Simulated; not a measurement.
Records of electronic-structure calculations.

## Relaxing generalised stacking fault on (110) of a LiCl-LiBr solid solution (56 atoms)

The cell holds 56 atoms: 28 Li, 10 Br and 18 Cl. Cell: a = 7.448 Å, b = 5.266 Å, c = 26.488 Å, α = 90.0°, β = 82.6°, γ = 90.0°. It derives from LiCl and LiBr. rock-salt LiCl (a = 5.2663 A), cell with z along [110], 2 x 1 x 7 periods; the third cell vector is tilted by 0.917 of 1/2[1-10] and lengthened by 0.2 A, so the cell holds one fault; displaced by a Gaussian of 0.01 A; 10 of 28 Cl sites given to Br at random (lattice constant by Vegard's rule between LiCl and LiBr); then relaxed. The structure's axis is c.

| Quantity | Value |
| --- | --- |
| method | Kohn-Sham DFT, PBE, PAW (set soft_2), plane waves |
| program | unnamed code |
| settings of one run | cutoff 420 eV, 2×3×1 k-mesh, Fermi-Dirac occupations, smearing width 0.05 eV, threads 4, repeats 1×1×1 |
| cost | 3 runs, 2.5 min in all on 4 threads of Arm Neoverse V2, shared host (the runs of this entry) |
| notes | The host structure and its lattice constant were typed by rule, without a check against the phase diagram. |
| energy change in the relaxation | -6.525 meV/atom |
| r.m.s. displacement | 0.11 Å |
| largest displacement | 0.227 Å |
| free energy per atom | -948.0364 eV/atom |
| density | 2.63 g/cm³ |
| pressure | 0.1957 GPa |
| r.m.s. force component | 0.00895 eV/Å |
| spacing of highest filled and lowest empty level | 5.145 eV |
| wall time of the 3 DFT runs | 2.5 min |

Relaxation lowers the energy by 6.53 meV/atom and moves atoms by 0.11 Å r.m.s.; the r.m.s. force component goes from 0.089 to 0.0089 eV/Å, the pressure goes from 0.32 to 0.20 GPa, and the gap from 5.44 to 5.14 eV. By the final cutoffs no bond was broken or made. Layers on the two sides of the fault moved in opposite directions along the plane, so much of the imposed slip has spread into a shear of the crystal. From the first step to the last the energy fell by 0.365 eV, and the largest move was 0.23 Å (Li45).

[Hosts, paths, dates, database ids (printed as entryN), source tags and the programs' standing remarks are cut or masked in the printed files.]
